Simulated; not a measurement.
# VI3 monolayer in a perpendicular field

Aim: how the VI3 monolayer screens a field along its normal, and what the field does to its bands. A positive field points along +c.

Calculated with an electronic-structure code; plane-wave DFT, PBE-D3(BJ), built-in PAW (set soft_1); PAW set soft_1.

## Step 1: Starting point

The cell holds 8 atoms: 6 I and 2 V. Its edges and angles: a = 7.232 Å, b = 7.232 Å, c = 37.598 Å, α = 90.0°, β = 90.0°, γ = 120.0°. Vacuum lies along c.

## Step 2: Relaxing the slab

The starting cell is a guess, so the in-plane lattice and the atoms are relaxed first, with the slab cut off from its images along the normal.

Input file input.yaml:

```yaml
crystal:
  lattice:
    - [7.23225, 0.0, 0.0]
    - [-3.616125, 6.2633122265, 0.0]
    - [0.0, 0.0, 37.5979060012]
  atoms:
    - { symbol: I, position: [0.64, 0.0, 0.4561424245] }
    - { symbol: I, position: [0.0, 0.64, 0.4561424245] }
    - { symbol: I, position: [0.36, 0.36, 0.4561424245] }
    - { symbol: V, position: [0.3333333333, 0.6666666667, 0.5], spin: 1.0 }
    - { symbol: V, position: [0.6666666667, 0.3333333333, 0.5], spin: 1.0 }
    - { symbol: I, position: [0.36, 0.0, 0.5438575755] }
    - { symbol: I, position: [0.0, 0.36, 0.5438575755] }
    - { symbol: I, position: [0.64, 0.64, 0.5438575755] }
  periodic: [true, true, false]
magnetization:
  spin_polarized: true
kpoints:
  mp_grid: { grid: [6, 6, 1] }
hamiltonian:
  xc: pbe
  dispersion: d3bj
  pseudopotentials: { kind: paw, paw: { folder: soft_1 } }
scf:
  occupations: { method: fermi_dirac, width: 0.05 }
  convergence: { dr2_threshold: 1.0e-09 }
relax:
  f_tol: 0.004
  max_steps: 90
  cell: {}
output:
  write_potential: true
  write_density: true
  volumetric_format: npy
```

Run with:

```console
$ dft run input.yaml --threads 4 --pin off --max-ram 6144MiB --backend cpu --events-out ev --progress --plain --runs-dir out
```

Numbers of over 12 decimals in the logs are rounded to 6 here.

Log:

```text
Warning: relax.cell: scf.convergence.dr2_threshold = 1e-9 eV is looser than the 4.52400909613e-10 eV advised for a relaxation that steers and ends on the stress (1e-10 eV for each atom of the cell: 8, times the square of relax.cell.stress_2d_tol = 0.05 N/m over 13.3 Å (the atoms' height at the walk's start and 5 Å past either face), 3.760e-2 GPa, over a crystal's default 0.05). What an SCF threshold leaves in a stress goes as its square root, and in the free energy as the threshold itself, and one threshold admits the most on a small cell: [figures from the program's tests cut] Set scf.convergence.dr2_threshold to 4.52400909613e-10 eV or tighter. [rest of the remark cut]
Engine: dft, aarch64-unknown-linux-gnu
Pseudopotentials: kind: paw
Pseudopotential: I, paw, valence charge 17, recommended cutoff 420 eV (normal), soft_1/I.paw
Pseudopotential: V, paw, valence charge 13, recommended cutoff 420 eV (normal), soft_1/V.paw
Functional definition: PBE
  parameter kappa = 0.804
  parameter beta = 0.066725
  exchange = pbe_x(kappa = kappa, mu = beta*pi^2/3)
  correlation = pbe_c(beta = beta)
Crystal: 8 atoms, lattice volume = 1703.104 Å³
Basis set: ecut = 420 eV, 33185 PW (Γ), exchange–correlation on 100×100×512 points (8 copies of the dense FFT grid, shifted against one another)
Bands: 78, of which v1, the nominal top of the filled ones, is band 64 counted from 1 (63 counted from 0)
Symmetry: 12 space group operations
Space group: P-31m (ITA 162), of the structure as read, at distance tolerance 1.2e-4 Å
Magnetic group: BNS 162.73 (UNI 1303), of the structure as read, at distance tolerance 1.2e-4 Å
k-points: 7 of 36
Non-local potential: I, projectors of the file, l = 0: 2, l = 1: 2, l = 2: 2, l = 3: 1
Non-local potential: V, projectors of the file, l = 0: 3, l = 1: 2, l = 2: 3, l = 3: 1
PAW form: soft (Blöchl's): semilocal exchange-correlation on the pseudo side does not see the compensation charge
PAW one-centre angular grid: I, 590 points (default); XC on 64 Gauss nodes
PAW one-centre angular grid: V, 590 points (default); XC on 64 Gauss nodes
Initial density: superposition of atomic densities (neutral atoms: chi_scale 0, normalization atom)
Starting moments: Σ|m| = 2 μB on 2 of 8 sites
Initial wavefunctions: pseudopotential atomic-orbital guess
Functional: x = pbe(κ = 0.804, μ = 0.219515), c = pbe(β = 0.066725)
iter 1 solved again at ethr=6.34e-4 eV; its pass at ethr=3.10e-3 eV (dr2=8.12e-1 eV) is discarded
SCF iter   1: F=—  HF=-50907.340321 eV  |F-HF|=—  |Δ(HF+E_count)|=         —  Δρ=6.95e-3 (↑6.36e-3 ↓6.95e-3)  dr2=8.36e-1  dr2_m=5.09e-1  M=3.305 μB ∫|m|=3.319 μB  β_m=0.30  ethr=6.34e-4  ⟨swp⟩=3.7  Hψ=7573  notcnv=0  defer=1
Mixer restart at iter 1: flushing history
preconditioner: auto → LDOS  [metal: Δε(μ)=0.029 eV  Ē_g=7.594 eV  σ=0.050 eV  W_gap=0.14  n_scr=152 (ndim 8)  ℏωp=6.5 eV  f_vac=0.801  D(μ)=17.62/eV (n_scr^D=82)]
spin=Collinear: LDOS preconditioning applied to the charge; magnetization (m = ρ↑ − ρ↓) channel mixes plain (no charge-response kernel on spin).
SCF iter   2: F=—  HF=-50907.477154 eV  |F-HF|=—  |Δ(HF+E_count)|=   1.37e-1  Δρ=7.25e-3 (↑6.53e-3 ↓7.25e-3)  dr2=3.25e-1  dr2_m=6.57e-1  M=3.895 μB ∫|m|=3.910 μB  β_m=0.65  ethr=6.34e-4  ⟨swp⟩=4.6  Hψ=1984  notcnv=0  defer=5
SCF iter   3: F=—  HF=-50908.176665 eV  |F-HF|=—  |Δ(HF+E_count)|=   7.00e-1  Δρ=3.51e-3 (↑3.15e-3 ↓3.51e-3)  dr2=3.10e-2  dr2_m=1.65e-1  M=4.000 μB ∫|m|=4.267 μB  β_m=0.82  ethr=2.54e-4  ⟨swp⟩=6.4  Hψ=2371  notcnv=0  defer=12
SCF iter   4: F=—  HF=-50908.485140 eV  |F-HF|=—  |Δ(HF+E_count)|=         —  Δρ=3.04e-3 (↑3.04e-3 ↓2.50e-3)  dr2=1.18e-2  dr2_m=1.18e-1  M=4.000 μB ∫|m|=5.181 μB  β_m=0.82  ethr=2.43e-5  ⟨swp⟩=3.2  Hψ=2447  notcnv=0  defer=74
SCF iter   5: F=—  HF=-50908.480546 eV  |F-HF|=—  |Δ(HF+E_count)|=         —  Δρ=1.39e-3 (↑1.39e-3 ↓1.16e-3)  dr2=4.89e-3  dr2_m=2.46e-2  M=4.000 μB ∫|m|=5.360 μB  β_m=0.82  ethr=9.23e-6  ⟨swp⟩=3.1  Hψ=2090  notcnv=0  defer=74
SCF iter   6: F=—  HF=-50908.478384 eV  |F-HF|=—  |Δ(HF+E_count)|=   2.16e-3  Δρ=6.53e-4 (↑6.53e-4 ↓5.94e-4)  dr2=8.92e-4  dr2_m=5.96e-3  M=4.000 μB ∫|m|=5.404 μB  β_m=0.91  ethr=3.82e-6  ⟨swp⟩=3.3  Hψ=2318  notcnv=0  defer=74
SCF iter   7: F=—  HF=-50908.478047 eV  |F-HF|=—  |Δ(HF+E_count)|=   3.37e-4  Δρ=1.80e-4 (↑1.80e-4 ↓1.70e-4)  dr2=1.92e-4  dr2_m=4.56e-4  M=4.000 μB ∫|m|=5.422 μB  β_m=0.96  ethr=6.97e-7  ⟨swp⟩=2.9  Hψ=1972  notcnv=0  defer=74
SCF iter   8: F=—  HF=-50908.478060 eV  |F-HF|=—  |Δ(HF+E_count)|=   1.30e-5  Δρ=8.57e-5 (↑8.07e-5 ↓8.57e-5)  dr2=3.28e-5  dr2_m=1.03e-4  M=4.000 μB ∫|m|=5.419 μB  β_m=0.87  ethr=1.50e-7  ⟨swp⟩=2.9  Hψ=2244  notcnv=0  defer=74
SCF iter   9: F=—  HF=-50908.478064 eV  |F-HF|=—  |Δ(HF+E_count)|=   3.06e-6  Δρ=1.45e-5 (↑1.45e-5 ↓1.40e-5)  dr2=8.79e-7  dr2_m=3.03e-6  M=4.000 μB ∫|m|=5.417 μB  β_m=0.85  ethr=2.56e-8  ⟨swp⟩=3.0  Hψ=2401  notcnv=0  defer=74
SCF iter  10: F=—  HF=-50908.478068 eV  |F-HF|=—  |Δ(HF+E_count)|=   4.69e-6  Δρ=2.87e-6 (↑2.87e-6 ↓2.16e-6)  dr2=2.72e-7  dr2_m=5.16e-8  M=4.000 μB ∫|m|=5.417 μB  β_m=0.78  ethr=6.86e-10  ⟨swp⟩=3.4  Hψ=2477  notcnv=0  defer=74
SCF iter  11: F=—  HF=-50908.478068 eV  |F-HF|=—  |Δ(HF+E_count)|=   2.10e-7  Δρ=2.86e-6 (↑2.86e-6 ↓2.41e-6)  dr2=8.31e-9  dr2_m=1.06e-7  M=4.000 μB ∫|m|=5.416 μB  β_m=0.89  ethr=2.13e-10  ⟨swp⟩=3.2  Hψ=2494  notcnv=0  defer=74
SCF iter  12: F=—  HF=-50908.478069 eV  |F-HF|=—  |Δ(HF+E_count)|=   1.42e-7  Δρ=6.08e-7 (↑6.08e-7 ↓2.45e-7)  dr2=3.00e-9  dr2_m=2.00e-9  M=4.000 μB ∫|m|=5.416 μB  β_m=0.90  ethr=6.49e-12  ⟨swp⟩=3.0  Hψ=2320  notcnv=0  defer=74
SCF iter  13: F=—  HF=-50908.478069 eV  |F-HF|=—  |Δ(HF+E_count)|=   3.45e-8  Δρ=1.23e-7 (↑1.23e-7 ↓4.88e-8)  dr2=2.17e-10  dr2_m=6.99e-11  M=4.000 μB ∫|m|=5.416 μB  β_m=0.95  ethr=2.34e-12  ⟨swp⟩=3.0  Hψ=2355  notcnv=0  defer=74
SCF iter  14: F=-50908.478069 eV  HF=-50908.478069 eV  |F-HF|=2.72e-9  |Δ(HF+E_count)|=   1.67e-9  Δρ=5.85e-8 (↑5.85e-8 ↓2.59e-8)  dr2=2.83e-11  dr2_m=1.84e-11  M=4.000 μB ∫|m|=5.416 μB  ethr=1.00e-12  ⟨swp⟩=6.5  Hψ=6495  notcnv=0
SCF 1 converged in 14 iterations: F = -50908.478069 eV  dr2 = 2.83e-11
  greatest PAW one-centre occupation: 0.999 electrons in one spin orbital (limit 2), on the V atom at site 4 (counted from 0), in its partial waves of l = 0
relax step   1: F+E_penalty+E_count = -50908.47806859 eV  Δ(F+E_penalty+E_count) = +0.000e0 eV  max|allowed force component| = 5.762e-1 eV/Å  Δτ_max = 0.0000 Å  P = -2.322 N/m  Ω = 1703.104 Å³  fix = [c, alpha, beta]  reactions: c +0.000 N/m  (14 SCF iters, accepted)
Crystal: 8 atoms, lattice volume = 1659.591 Å³
[...]
SCF iter   3: F=—  HF=-50908.874485 eV  |F-HF|=—  |Δ(HF+E_count)|=   1.73e-7  Δρ=6.04e-6 (↑4.37e-6 ↓6.04e-6)  dr2=1.67e-6  dr2_m=4.61e-8  M=4.000 μB ∫|m|=5.039 μB  β_m=0.58  ethr=5.62e-9  ⟨swp⟩=2.4  Hψ=1433  notcnv=0
SCF iter   4: F=—  HF=-50908.874488 eV  |F-HF|=—  |Δ(HF+E_count)|=   3.00e-6  Δρ=2.45e-6 (↑2.45e-6 ↓2.31e-6)  dr2=7.38e-8  dr2_m=5.88e-8  M=4.000 μB ∫|m|=5.040 μB  β_m=0.66  ethr=1.31e-9  ⟨swp⟩=3.4  Hψ=2142  notcnv=0
SCF iter   5: F=—  HF=-50908.874489 eV  |F-HF|=—  |Δ(HF+E_count)|=   1.46e-6  Δρ=8.47e-7 (↑6.22e-7 ↓8.47e-7)  dr2=2.25e-8  dr2_m=4.49e-9  M=4.000 μB ∫|m|=5.040 μB  β_m=0.68  ethr=5.76e-11  ⟨swp⟩=3.1  Hψ=2359  notcnv=0
SCF iter   6: F=—  HF=-50908.874489 eV  |F-HF|=—  |Δ(HF+E_count)|=   1.73e-7  Δρ=1.43e-7 (↑1.43e-7 ↓1.31e-7)  dr2=9.87e-10  dr2_m=1.34e-10  M=4.000 μB ∫|m|=5.040 μB  β_m=0.67  ethr=1.76e-11  ⟨swp⟩=4.0  Hψ=2466  notcnv=0
iter 7 met the thresholds in force, and the SCF goes on: an eigenvalue changes by 2.55 meV, over its tolerance of 0.06 meV (output.eigenvalues, Limitations)
SCF iter   7: F=-50908.874489 eV  HF=-50908.874489 eV  |F-HF|=1.15e-8  |Δ(HF+E_count)|=   1.44e-9  Δρ=9.47e-8 (↑9.47e-8 ↓6.81e-8)  dr2=8.51e-10  dr2_m=1.62e-11  M=4.000 μB ∫|m|=5.040 μB  β_m=0.74  ethr=1.00e-12  ⟨swp⟩=15.1  Hψ=8712  notcnv=0
iter 8 met the thresholds in force, and the SCF goes on: an eigenvalue changes by 3.11 meV, over its tolerance of 0.05 meV (output.eigenvalues, Limitations)
SCF iter   8: F=-50908.874489 eV  HF=-50908.874489 eV  |F-HF|=3.44e-9  |Δ(HF+E_count)|=   9.10e-9  Δρ=4.37e-8 (↑4.37e-8 ↓1.52e-8)  dr2=1.82e-11  dr2_m=6.90e-12  M=4.000 μB ∫|m|=5.040 μB  β_m=1.00  ethr=1.00e-12  ⟨swp⟩=8.6  Hψ=5711  notcnv=0
Mixer restart at iter 8: flushing history
iter 9 met the thresholds in force, and the SCF goes on: an eigenvalue changes by 0.09 meV, over its tolerance of 0.05 meV (output.eigenvalues, Limitations)
SCF iter   9: F=-50908.874489 eV  HF=-50908.874489 eV  |F-HF|=1.11e-9  |Δ(HF+E_count)|=   3.65e-9  Δρ=7.32e-8 (↑7.32e-8 ↓3.14e-8)  dr2=3.28e-10  dr2_m=7.34e-12  M=4.000 μB ∫|m|=5.040 μB  β_m=1.00  ethr=1.00e-12  ⟨swp⟩=9.0  Hψ=5927  notcnv=0  κ⁻¹=1.0e0(r=1)
SCF iter  10: F=-50908.874489 eV  HF=-50908.874489 eV  |F-HF|=2.62e-10  |Δ(HF+E_count)|=  4.37e-11  Δρ=1.42e-8 (↑1.42e-8 ↓3.57e-9)  dr2=2.40e-12  dr2_m=8.43e-13  M=4.000 μB ∫|m|=5.040 μB  ethr=1.00e-12  ⟨swp⟩=6.9  Hψ=5287  notcnv=0
SCF 8 converged in 10 iterations: F = -50908.874489 eV  dr2 = 2.40e-12
relax step   8: F+E_penalty+E_count = -50908.87448923 eV  Δ(F+E_penalty+E_count) = +3.694e-3 eV  max|allowed force component| = 3.593e-4 eV/Å  Δτ_max = 0.0000 Å  P = -0.002 N/m  Ω = 1540.295 Å³  fix = [c, alpha, beta]  reactions: c -0.000 N/m  stress off target by 1.81e-3 N/m on what of the cell is left free  SCF on the basis re-selected at this cell (its energy is not comparable with the rows above)  (10 SCF iters)
basis re-selected at this cell: Δ(F+E_penalty+E_count) = +3.694e-3 eV, ΔP = +0.001 N/m vs the last step (what re-selecting the basis moved, of the pressure what is left beyond the Pulay correction that the steps carried, after the strain that the cell walked since its last selection, with what the two solves' SCF thresholds leave and, on support functions, any second-order correction that the steps lacked; it is no measure of the basis error at this ecutwfc). The dense FFT grid was sized anew with the basis: this SCF ran on 48×48×256 points, the steps before it on 50×50×256, so part of this shift can come from that change (see relax.cell in the input reference). [rest of the remark cut]
WARN: The output density's exchange-correlation potential varies sharply where the density is thin. Do not read a vacuum level from v_tot or v_xc, or from such a field of the output density. On a cell that repeats whose density bears no net charge and no dipole along the vacuum's axis use v_es (v_loc + v_h of the components); under efield.dipole_correction with no amplitude use v_es + v_field, which holds any externa [...]
SCF converged after 10 iterations
an eigenvalue changed by more than its tolerance at an iteration that met the thresholds in force, so the SCF went on 3 times, its first undamped step at iteration 8: the last check found none over its tolerance
Magnetization: 4.0000 μB (66.0000 up, 62.0000 down)
Absolute magnetization: 5.0439 μB (∫|ρ↑−ρ↓|, with the PAW one-centre terms)
Spin contamination: 0.1834 ħ² per cell (⟨S²⟩ above its minimum at these occupations)
Per-site moments (μB) at R_I (Å): [(-0.057863, 1.130577), (-0.057863, 1.130577), (-0.057863, 1.130577), (1.957340, 1.130577), (1.957340, 1.130577), (-0.057863, 1.130577), (-0.057863, 1.130577), (-0.057863, 1.130577)]
Free energy (F): -50908.874489 eV
Harris-Foulkes:  -50908.874489 eV  (|F-HF|=2.62e-10)
Internal energy: -50908.796812 eV  (E = F + TS)
E sigma→0 (E₀):  -50908.835651 eV
Entropy (-TS):   -0.077677 eV (-9.710 meV/atom)
Fermi energy:    -5.244133 eV
--- Per-component energies (eV) ---
  E_band       = -4312.845342
  E_kinetic    = 1543.580957
  E_local      = -293371.942363  (includes V_loc(G=0)·N_el)
  E_nonlocal   = 858.759449
  E_hartree    = 145003.829171
  E_xc         = -874.523316
  E_vxc        = -953.042161  (∫ρ·V_xc dr)
  E_paw        = -30955.215571  (= ΣΔE_a)
  E_vpaw       = -2397.846541  (= ΣTr[D̂ρ^β])
  E_aug_tail   = -0.012753  (compensation charges beyond the density's cutoff)
  E_ewald      = 126888.763937
  E_disp       = -2.036323  (pairwise vdW)
  E_smearing   = -0.077677  (= −TS)
  E_closure    = -0.000000  (closes the sum)
  Σ components = -50908.874489   (vs F -50908.874489, Δ=0.00e0)
--- Forces (eV/Å), atoms counted from 1 ---
  atom   1  I      0.00017605    -0.00000000    -0.00035928
  atom   2  I     -0.00008803     0.00015247    -0.00035928
  atom   3  I     -0.00008803    -0.00015247    -0.00035928
  atom   4  V      0.00000000     0.00000000    -0.00000000
  atom   5  V     -0.00000000    -0.00000000     0.00000000
  atom   6  I     -0.00017605     0.00000000     0.00035928
  atom   7  I      0.00008803    -0.00015247     0.00035928
  atom   8  I      0.00008803     0.00015247     0.00035928
  max |Σ_I F_I| component: 1.73e-18 eV/Å
--- 2D stress c σ (N/m, compression-positive) ---
       -0.001813      -0.000000      -0.000000
       -0.000000      -0.001813       0.000000
       -0.000000       0.000000      -0.000000
  P = ½ c Tr σ = -0.0018 N/m
--- Band table (eV; the first three rows and the last of 14) ---
  k-point 0 ↑: bands = [... 60 lower, -5.8976, -5.8976, -5.6730, -5.4543, -5.4514, -5.4514, -5.1939, -5.1939, ... 10 higher]
  k-point 1 ↑: bands = [... 60 lower, -6.3997, -6.0570, -5.6418, -5.4575, -5.3875, -5.3128, -5.2094, -5.1453, ... 10 higher]
  k-point 2 ↑: bands = [... 60 lower, -6.4380, -6.1752, -5.6897, -5.4689, -5.3964, -5.2959, -5.1800, -5.0732, ... 10 higher]
  k-point 6 ↓: bands = [... 60 lower, -6.4003, -6.4003, -3.7707, -3.7707, -3.6524, -3.4689, -3.2093, -3.2093, ... 10 higher]
  the weakly bound empty levels are not read free of the cell's end (no_gap_told)
--- Relaxed structure (7 steps of the walk, 7 accepted, 1 SCFs on fresh bases) ---
  F+E_penalty+E_count = -50908.87448923 eV   max|allowed force component| = 3.593e-4 eV/Å   (the final SCF, on the basis selected at the relaxed cell)
  cell:  # Å, volume = 1540.2951 Å³
    - [6.877883, 0.0, 0]
    - [-3.438942, 5.956422, 0]
    - [0, 0, 37.5979060012]
  atoms:
    - { symbol: I, position: [0.648525, 5.02000568788496e-19, 0.457725] }
    - { symbol: I, position: [0, 0.648525, 0.457725] }
    - { symbol: I, position: [0.351475, 0.351475, 0.457725] }
    - { symbol: V, position: [0.333333, 0.666667, 0.500000] }
    - { symbol: V, position: [0.666667, 0.333333, 0.500000] }
    - { symbol: I, position: [0.351475, 5.02000568788496e-19, 0.542275] }
    - { symbol: I, position: [2.7755575615628914e-17, 0.351475, 0.542275] }
    - { symbol: I, position: [0.648525, 0.648525, 0.542275] }
```

Elapsed: 4 min, on 4 threads of Arm Neoverse V2, shared host; peak memory 3.8 GiB.

The steps of the relaxation:

```tsv
step	energy less that of the first step (eV)	largest force component (eV/Å)	volume (Å³)
1	0.0000	0.5762	1703.10
2	-0.2498	0.3846	1659.59
3	-0.3554	0.0252	1626.16
4	-0.3772	0.0409	1594.35
5	-0.3988	0.0325	1541.85
6	-0.3999	0.0134	1541.06
7	-0.4001	0.0003	1540.29
8*	-0.3964	0.0004	1540.29
```

Relaxation steps marked * repeat the geometry before them on a plane-wave basis chosen anew for their cell, so energy and pressure can jump there.

The run keeps the 12 symmetry operations that it works with, so distortions that break them were not tested.

```tsv
cell as run	before	after	change
a (Å)	7.232	6.878	-4.9 %
b (Å)	7.232	6.878	-4.9 %
```

The atoms that moved most (Å, along periodic axes as changes of fractional coordinates times the final cell, across vacuum about the mean position):

```tsv
atom	dx	dy	dz	length
I3	-0.029	-0.051	0.060	0.084
I2	-0.029	0.051	0.060	0.084
I1	0.059	0.000	0.060	0.084
I6	-0.059	0.000	-0.060	0.084
I7	0.029	-0.051	-0.060	0.084
I8	0.029	0.051	-0.060	0.084
```

This step gave:

```yaml
energy_at_zero_smearing: -50908.8357 eV
total_moment: 4.000 μB
site_moments: -0.05786, -0.05786, -0.05786, 1.957, 1.957, -0.05786, -0.05786, -0.05786 μB
```

Site moment by atom:

```tsv
atom	site moment (μB)
I1	-0.06
I2	-0.06
I3	-0.06
V4	1.96
V5	1.96
I6	-0.06
I7	-0.06
I8	-0.06
```

The lattice constant a goes from 7.232 to 6.878 Å.

(Continued in part 2 of 3.)

[Logs are printed without paths, hosts, clocks, repeated set-up lines and the standing remarks that a program may print on its own settings, such as how far it seeks lower states.]

[Hosts, paths, dates, database ids (printed as entryN), source tags and the programs' standing remarks are cut or masked in the printed files.]

[Maps of the electrostatic potential energy from the program leave out the sawtooth potential of an applied field or a dipole correction, so their vacuum need not be flat; planar profiles and work functions include it.]
